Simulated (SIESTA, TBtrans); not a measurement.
## Green-function transport: 21 atomic layers of CdS(001), S-terminated, between Ag(100) leads (relaxed at zero bias, lead layers held)

Aim: how much does the transmission of 21 atomic layers of CdS(001), S-terminated, between Ag(100) leads (relaxed at zero bias, lead layers held) hang on the level of theory, and what does each level cost? The current runs along the third cell vector; the first and last atoms are layers of the leads.

Calculated with SIESTA 5.4.2 and TBtrans 5.4.2; PBE, numerical atomic orbitals (DZP), PseudoDojo norm-conserving files converted to PSML; other levels are named step by step, in the first sound run; inputs show where later runs differ.

## Step 1: The structure

The cell holds 47 atoms: 26 Ag, 11 S and 10 Cd. Its edges and angles: a = 4.150 Å, b = 4.150 Å, c = 57.986 Å, α = 90.0°, β = 90.0°, γ = 90.0°. Regions: left electrode layer, 8 atoms (8 Ag); scattering region, 31 atoms (10 Ag, 11 S and 10 Cd); right electrode layer, 8 atoms (8 Ag). The structure's axis is c.

## Step 2: Relaxing the channel

Contact distances set the coupling to the leads, so they are relaxed before any transport step; the lead layers are held so that they stay copies of the electrode cell.

Contents of RELAX.fdf:

```
SystemLabel RELAX
NumberOfAtoms 47
NumberOfSpecies 3
%block ChemicalSpeciesLabel
  1 47 Ag
  2 16 S
  3 48 Cd
%endblock ChemicalSpeciesLabel
LatticeConstant 1.0 Ang
%block LatticeVectors
  4.150000 0.000000 0.000000
  0.000000 4.150000 0.000000
  0.000000 0.000000 57.986009
%endblock LatticeVectors
AtomicCoordinatesFormat Ang
%block AtomicCoordinatesAndAtomicSpecies
  0.000000 0.000000 1.037500 1
  2.075000 2.075000 1.037500 1
  2.075000 0.000000 3.112500 1
  0.000000 2.075000 3.112500 1
  0.000000 0.000000 5.187500 1
  2.075000 2.075000 5.187500 1
  2.075000 0.000000 7.262500 1
  0.000000 2.075000 7.262500 1
  0.000000 0.000000 9.337500 1
  2.075000 2.075000 9.337500 1
  2.075000 0.000000 11.412500 1
  0.000000 2.075000 11.412500 1
  0.000000 0.000000 12.945724 2
  2.075000 0.000000 14.446702 3
  2.075000 2.075000 15.947680 2
  0.000000 2.075000 17.448658 3
  0.000000 0.000000 18.949636 2
  2.075000 0.000000 20.450614 3
  2.075000 2.075000 21.951592 2
  0.000000 2.075000 23.452570 3
  0.000000 0.000000 24.953548 2
  2.075000 0.000000 26.454527 3
  2.075000 2.075000 27.955505 2
  0.000000 2.075000 29.456483 3
  0.000000 0.000000 30.957461 2
  2.075000 0.000000 32.458439 3
  2.075000 2.075000 33.959417 2
  0.000000 2.075000 35.460395 3
  0.000000 0.000000 36.961373 2
  2.075000 0.000000 38.462351 3
  2.075000 2.075000 39.963329 2
  0.000000 2.075000 41.464307 3
  0.000000 0.000000 42.965285 2
  2.075000 0.000000 44.498509 1
  0.000000 2.075000 44.498509 1
  0.000000 0.000000 46.573509 1
  2.075000 2.075000 46.573509 1
  2.075000 0.000000 48.648509 1
  0.000000 2.075000 48.648509 1
  0.000000 0.000000 50.723509 1
  2.075000 2.075000 50.723509 1
  2.075000 0.000000 52.798509 1
  0.000000 2.075000 52.798509 1
  0.000000 0.000000 54.873509 1
  2.075000 2.075000 54.873509 1
  2.075000 0.000000 56.948509 1
  0.000000 2.075000 56.948509 1
%endblock AtomicCoordinatesAndAtomicSpecies
XC.Functional GGA
XC.Authors PBE
PAO.BasisSize DZP
PAO.EnergyShift 0.01 Ry
PAO.SplitNorm 0.15
Mesh.Cutoff 200 Ry
ElectronicTemperature 1200 K
Spin non-polarized
MaxSCFIterations 100
SCF.MustConverge false
SCF.DM.Tolerance 0.001
SCF.H.Tolerance 0.01 eV
SCF.Mixer.Method Pulay
SCF.Mixer.Weight 0.1
SCF.Mixer.History 8
WriteMullikenPop 1
%block kgrid.MonkhorstPack
  3 0 0 0.0
  0 3 0 0.0
  0 0 1 0.0
%endblock kgrid.MonkhorstPack
MD.TypeOfRun Broyden
MD.Steps 14
MD.MaxForceTol 0.1 eV/Ang
MD.MaxDispl 0.15 Ang
Geometry.Must.Converge false
WriteForces true
WriteMDXmol true
%block Geometry.Constraints
  atom [1 -- 8]
  atom [40 -- 47]
%endblock Geometry.Constraints
```

Command:

```bash
> OMP_NUM_THREADS=1 mpirun -n 4 siesta RELAX.fdf > relax.out
```

Log:

```text
[set-up: chosen lines alone; mixer, timer, moment and ruler lines and repeats of a warning are left out throughout]
                           *  WELCOME TO SIESTA  *
reinit: Reading from file RELAX.fdf
reinit: System Label: RELAX
Semicore shell(s) with  8 electrons included in the valence for Ag
Semicore shell(s) with  8 electrons included in the valence for Cd
%block PAO.Basis                 # Define Basis set
# WARNING: This information might be incomplete!
Ag                    5                    # Species label, number of l-shells
 n=4   0   1                         # n, l, Nzeta
   2.481
   1.000
 n=5   0   2                         # n, l, Nzeta
   6.899      5.057
   1.000      1.000
 n=4   1   1                         # n, l, Nzeta
   2.799
   1.000
 n=5   1   1                         # n, l, Nzeta
   6.899
   1.000
 n=4   2   2                         # n, l, Nzeta
   4.369      2.859
   1.000      1.000
S                     2                    # Species label, number of l-shells
 n=3   0   2                         # n, l, Nzeta
   4.449      3.085
   1.000      1.000
 n=3   1   2 P   1                   # n, l, Nzeta, Polarization, NzetaPol
   5.501      3.851
   1.000      1.000
Cd                    5                    # Species label, number of l-shells
 n=4   0   1                         # n, l, Nzeta
   2.393
   1.000
 n=5   0   2                         # n, l, Nzeta
   6.588      4.810
   1.000      1.000
 n=4   1   1                         # n, l, Nzeta
   2.689
   1.000
 n=5   1   1                         # n, l, Nzeta
   6.588
   1.000
 n=4   2   2                         # n, l, Nzeta
   3.960      2.575
   1.000      1.000
%endblock PAO.Basis
siesta: System type = bulk
initatomlists: Number of atoms, orbitals, and projectors:     47   827   846
redata: Spin configuration                          = none
redata: Mesh Cutoff                                 =   200.0000 Ry
redata: Max. number of SCF Iter                     =      100
Total number of electrons:   760.000000
siesta: k-grid: Number of k-points = 5
  [ 1 -- 8 ]
  [ 40 -- 47 ]
                        Begin Broyden opt. move =      0
Attempting to read DM from file... Failed...
InitMesh: MESH = 36 x 36 x 500 = 648000
InitMesh: Mesh cutoff (required, used) =   200.000   205.492 Ry
[...]
iscf     Eharris(eV)        E_KS(eV)     FreeEng(eV)     dDmax    Ef(eV) dHmax(eV)
   scf:    1  -157938.280403  -159755.296662  -159755.781396  1.563388 -0.596109226.750730
   scf:    2  1720397.451952   453437.049814   453436.513206 47.296459  1.158390**********
   scf:    3  -147995.354033  -160392.995429  -160393.708440 47.644476 -1.356136110.617601
   scf:    4  -160398.002724  -160501.804516  -160502.227010  0.904303 -1.372763 94.014210
   scf:    5  -160568.155107  -160586.470444  -160586.964893  0.177883 -1.406527 32.846746
   scf:    6  -160590.176482  -160608.326731  -160608.794129  0.327285 -1.754071 50.044051
   scf:    7  -160613.900705  -160625.352610  -160625.823605  0.046185 -1.785136 35.261984
   scf:    8  -160649.005904  -160640.454412  -160640.946178  0.212186 -2.027063 25.195850
   scf:    9  -160649.346392  -160645.849530  -160646.329512  0.071401 -2.175101 17.477214
   scf:   10  -160647.750956  -160646.871858  -160647.350448  0.013543 -2.227057 15.378174
   scf:   11  -160650.716797  -160649.269736  -160649.739544  0.034573 -2.435708  8.382427
   scf:   12  -160650.377477  -160650.207331  -160650.677632  0.040916 -2.628247  1.746276
[... 99 or more further cycles, with the geometry moves between them ...]
   scf:    7  -160650.382769  -160650.343436  -160650.797884  0.001628 -2.838794  4.954855
   scf:    8  -160650.466841  -160650.408315  -160650.863995  0.001241 -2.829449  4.409304
   scf:    9  -160650.469738  -160650.439655  -160650.895525  0.001707 -2.814910  4.184360
   scf:   10  -160650.503390  -160650.472151  -160650.928398  0.000897 -2.803570  3.869400
   scf:   11  -160650.597212  -160650.661699  -160651.125005  0.012169 -2.652254  0.602704
   scf:   12  -160650.665434  -160650.668101  -160651.130388  0.002270 -2.677442  0.246995
   scf:   13  -160650.668159  -160650.668577  -160651.131394  0.000863 -2.668904  0.041429
   scf:   14  -160650.668781  -160650.668714  -160651.131560  0.000461 -2.668759  0.043416
   scf:   15  -160650.668667  -160650.668699  -160651.131594  0.000188 -2.668533  0.046762
   scf:   16  -160650.668749  -160650.668734  -160651.131635  0.000146 -2.668495  0.016990
   scf:   17  -160650.668749  -160650.668746  -160651.131662  0.000156 -2.668554  0.010465
   scf:   18  -160650.668780  -160650.668765  -160651.131668  0.000053 -2.668878  0.008998
SCF Convergence by DM+H criterion
max |DM_out - DM_in|         :     0.0000527652
max |H_out - H_in|      (eV) :     0.0089979821
SCF cycle converged after 18 iterations
[...]
siesta: E_KS(eV) =          -160650.6688
[...]
Max    0.079837    constrained
[...]
outcoor: Relaxed atomic coordinates (Ang):
[...]
siesta: Final energy (eV):
siesta:  Band Struct. =  -23843.262333
siesta:       Kinetic =   55438.113288
siesta:       Hartree =  537020.208427
siesta:         Edftu =       0.000000
siesta:       Eso     =       0.000000
siesta:    Ext. field =       0.000000
siesta:         Exch. =  -22596.583174
siesta:         Corr. =   -1335.229810
siesta:     Bulk bias =       0.000000
siesta:   Exch.-corr. =  -23931.812984
siesta:  Ion-electron =-1132952.704482
siesta:       Ion-ion =  403775.526987
siesta:       Ekinion =       0.000000
siesta: D3 dispersion =       0.000000
siesta:         Total = -160650.668765
siesta:         Fermi =      -2.668878
[...]
WARNING: BASIS_ENTHALPY and BASIS_HARRIS_ENTHALPY files are deprecated. They will be removed in future releases.
[...]
Job completed
Job completed
```

Run time: 9.6 min. Hardware: 4 MPI ranks of Arm Neoverse V1, shared host; peak memory 1.1 GiB.

Step by step:

| step | energy less that of the first step (eV) |
| --- | --- |
| 1 | 0.0000 |
| 2 | -0.0661 |
| 3 | -0.2291 |
| 4 | -0.2478 |
| 5 | -0.2883 |
| 6 | -0.2936 |

The atoms that moved most (Å):

| atom | dx | dy | dz | length |
| --- | --- | --- | --- | --- |
| Ag11 | 0.000 | 0.000 | -0.158 | 0.158 |
| Ag35 | 0.000 | 0.000 | 0.158 | 0.158 |
| Cd14 | 0.000 | 0.000 | 0.121 | 0.121 |
| Cd32 | 0.000 | 0.000 | -0.121 | 0.121 |
| S33 | 0.000 | 0.000 | -0.116 | 0.116 |
| S13 | 0.000 | 0.000 | 0.116 | 0.116 |
| S15 | 0.000 | 0.000 | 0.070 | 0.070 |
| S31 | 0.000 | 0.000 | -0.069 | 0.069 |

This step gave:

```
free energy                            : -160651.1317 eV
Fermi energy                           : -2.669 eV
orbitals                               : 827
largest force component on a free atom : 0.07984 eV/Å
geometry steps                         : 7
```

The path lists 6 of the run's 7 geometries; the energy of the last one is missing from the table. From the first geometry to the last the energy changes by -0.309 eV.

## Step 3: Bulk run of the lead

This step: PBE, numerical atomic orbitals (DZP), PseudoDojo norm-conserving files converted to PSML; periodic bulk run (SIESTA 5.4.2).

System of this step: principal layer of the lead. The cell holds 8 atoms: 8 Ag. Cell: a = 4.150 Å, b = 4.150 Å, c = 8.300 Å, α = 90.0°, β = 90.0°, γ = 90.0°. The structure's axis is c.

The half-infinite leads enter through self-energies, which come from the Hamiltonian of one bulk principal layer. This run also gives the lead's Fermi level, to which the junction is matched.

Contents of ELEC.fdf:

```
SystemLabel ELEC
NumberOfAtoms 8
NumberOfSpecies 3
%block ChemicalSpeciesLabel
  1 47 Ag
  2 16 S
  3 48 Cd
%endblock ChemicalSpeciesLabel
LatticeConstant 1.0 Ang
%block LatticeVectors
  4.150000 0.000000 0.000000
  0.000000 4.150000 0.000000
  0.000000 0.000000 8.300000
%endblock LatticeVectors
AtomicCoordinatesFormat Ang
%block AtomicCoordinatesAndAtomicSpecies
  0.000000 0.000000 1.037500 1
  2.075000 2.075000 1.037500 1
  2.075000 0.000000 3.112500 1
  0.000000 2.075000 3.112500 1
  0.000000 0.000000 5.187500 1
  2.075000 2.075000 5.187500 1
  2.075000 0.000000 7.262500 1
  0.000000 2.075000 7.262500 1
%endblock AtomicCoordinatesAndAtomicSpecies
XC.Functional GGA
XC.Authors PBE
PAO.BasisSize DZP
PAO.EnergyShift 0.01 Ry
PAO.SplitNorm 0.15
Mesh.Cutoff 300 Ry
ElectronicTemperature 300 K
Spin non-polarized
MaxSCFIterations 200
SCF.MustConverge true
SCF.DM.Tolerance 0.0001
SCF.H.Tolerance 0.001 eV
SCF.Mixer.Method Pulay
SCF.Mixer.Weight 0.05
SCF.Mixer.History 10
WriteMullikenPop 1
%block kgrid.MonkhorstPack
  6 0 0 0.0
  0 6 0 0.0
  0 0 12 0.0
%endblock kgrid.MonkhorstPack
Diag.ParallelOverK true
TS.HS.Save true
TS.DE.Save true
```

Command:

```bash
> OMP_NUM_THREADS=1 mpirun -n 4 siesta ELEC.fdf > periodic.lead.out
```

Log:

```text
[set-up: chosen lines alone; mixer, timer, moment and ruler lines and repeats of a warning are left out throughout]
                           *  WELCOME TO SIESTA  *
reinit: Reading from file ELEC.fdf
reinit: System Label: ELEC
Semicore shell(s) with  8 electrons included in the valence for Ag
Semicore shell(s) with  8 electrons included in the valence for Cd
%block PAO.Basis                 # Define Basis set
# WARNING: This information might be incomplete!
Ag                    5                    # Species label, number of l-shells
 n=4   0   1                         # n, l, Nzeta
   2.481
   1.000
 n=5   0   2                         # n, l, Nzeta
   6.899      5.057
   1.000      1.000
 n=4   1   1                         # n, l, Nzeta
   2.799
   1.000
 n=5   1   1                         # n, l, Nzeta
   6.899
   1.000
 n=4   2   2                         # n, l, Nzeta
   4.369      2.859
   1.000      1.000
S                     2                    # Species label, number of l-shells
 n=3   0   2                         # n, l, Nzeta
   4.449      3.085
   1.000      1.000
 n=3   1   2 P   1                   # n, l, Nzeta, Polarization, NzetaPol
   5.501      3.851
   1.000      1.000
Cd                    5                    # Species label, number of l-shells
 n=4   0   1                         # n, l, Nzeta
   2.393
   1.000
 n=5   0   2                         # n, l, Nzeta
   6.588      4.810
   1.000      1.000
 n=4   1   1                         # n, l, Nzeta
   2.689
   1.000
 n=5   1   1                         # n, l, Nzeta
   6.588
   1.000
 n=4   2   2                         # n, l, Nzeta
   3.960      2.575
   1.000      1.000
%endblock PAO.Basis
siesta: System type = bulk
initatomlists: Number of atoms, orbitals, and projectors:      8   152   144
redata: Spin configuration                          = none
redata: Mesh Cutoff                                 =   300.0000 Ry
redata: Max. number of SCF Iter                     =      200
Total number of electrons:   152.000000
siesta: k-grid: Number of k-points = 240
Attempting to read DM from file... Failed...
InitMesh: MESH = 48 x 48 x 90 = 207360
InitMesh: Mesh cutoff (required, used) =   300.000   324.961 Ry
[...]
iscf     Eharris(eV)        E_KS(eV)     FreeEng(eV)     dDmax    Ef(eV) dHmax(eV)
   scf:    1   -33626.765966   -33702.367965   -33702.377704  1.337438 -0.231572 13.179161
   scf:    2   -33720.193649   -33711.501987   -33711.512047  0.179377 -0.526206 11.363731
   scf:    3   -33748.043763   -33737.054961   -33737.061455  0.850529 -1.933627  0.555335
   scf:    4   -33736.408120   -33736.864621   -33736.870431  0.087527 -2.103785  1.002022
   scf:    5   -33737.217442   -33737.090571   -33737.097038  0.108393 -2.141066  0.178286
   scf:    6   -33737.091818   -33737.094392   -33737.100808  0.011917 -2.100508  0.074583
   scf:    7   -33737.095800   -33737.095522   -33737.101974  0.007305 -2.106330  0.007786
mix: Pulay -- inversion failed, > SVD [rank/size] 3 / 6
   scf:    8   -33737.095524   -33737.095523   -33737.101975  0.000057 -2.106058  0.007202
   scf:    9   -33737.095532   -33737.095528   -33737.101979  0.000145 -2.106015  0.005878
   scf:   10   -33737.095534   -33737.095531   -33737.101982  0.000119 -2.105980  0.004802
   scf:   11   -33737.095535   -33737.095533   -33737.101983  0.000097 -2.105953  0.003923
   scf:   12   -33737.095536   -33737.095535   -33737.101985  0.000100 -2.105977  0.003268
   scf:   13   -33737.095541   -33737.095539   -33737.101987  0.000335 -2.105829  0.000022
   scf:   14   -33737.095539   -33737.095539   -33737.101987  0.000000 -2.105829  0.000021
SCF Convergence by DM+H criterion
max |DM_out - DM_in|         :     0.0000002941
max |H_out - H_in|      (eV) :     0.0000211428
SCF cycle converged after 14 iterations
[...]
siesta: E_KS(eV) =           -33737.0955
[...]
Max    0.000479    constrained
[...]
siesta: Final energy (eV):
siesta:  Band Struct. =   -4818.943454
siesta:       Kinetic =   11528.622797
siesta:       Hartree =    7948.866836
siesta:         Edftu =       0.000000
siesta:       Eso     =       0.000000
siesta:    Ext. field =       0.000000
siesta:         Exch. =   -4763.548441
siesta:         Corr. =    -275.729129
siesta:     Bulk bias =       0.000000
siesta:   Exch.-corr. =   -5039.277570
siesta:  Ion-electron =  -28027.602796
siesta:       Ion-ion =  -20147.704805
siesta:       Ekinion =       0.000000
siesta: D3 dispersion =       0.000000
siesta:         Total =  -33737.095539
siesta:         Fermi =      -2.105829
[...]
WARNING: BASIS_ENTHALPY and BASIS_HARRIS_ENTHALPY files are deprecated. They will be removed in future releases.
[...]
Mulliken Atomic Populations:
Atom #   charge [q] valence [e]  Species
     1    -0.000000   19.000000  Ag
     2     0.000000   19.000000  Ag
     3    -0.000000   19.000000  Ag
     4     0.000000   19.000000  Ag
     5    -0.000000   19.000000  Ag
     6     0.000000   19.000000  Ag
     7    -0.000000   19.000000  Ag
     8     0.000000   19.000000  Ag
--------------------
 Total     0.000000
[...]
Job completed
Job completed
```

Elapsed: 26 s, on 4 MPI ranks; peak memory 0.82 GiB.

This step gave:

| Property | Result |
| --- | --- |
| free energy | -33737.1020 eV |
| Fermi energy | -2.106 eV |
| orbitals | 152 |
| largest coupling past the next principal layer | 0 eV |

SIESTA lists orbital radii in bohr. The longest on the lead's atoms, 6.90 bohr, is 3.65 Å, so two such orbitals overlap up to 7.30 Å; the nearest atoms of layers two apart are 10.58 Å apart. The projectors of the pseudopotentials let the Hamiltonian reach a little farther than the overlap.

The open system couples each principal layer to its neighbours alone. The stored Hamiltonian has no element past the next layer.

(Continued in part 2 of 3.)

[Logs are printed without paths, hosts, clocks, repeated set-up lines and the standing remarks that a program may print on its own settings, such as how far it seeks lower states.]

[Hosts, paths, dates, database ids (printed as entryN), source tags and the programs' standing remarks are cut or masked in the printed files.]

[The hand estimate by Mott's formula is printed only where it lies within 25 % of the full integral.]
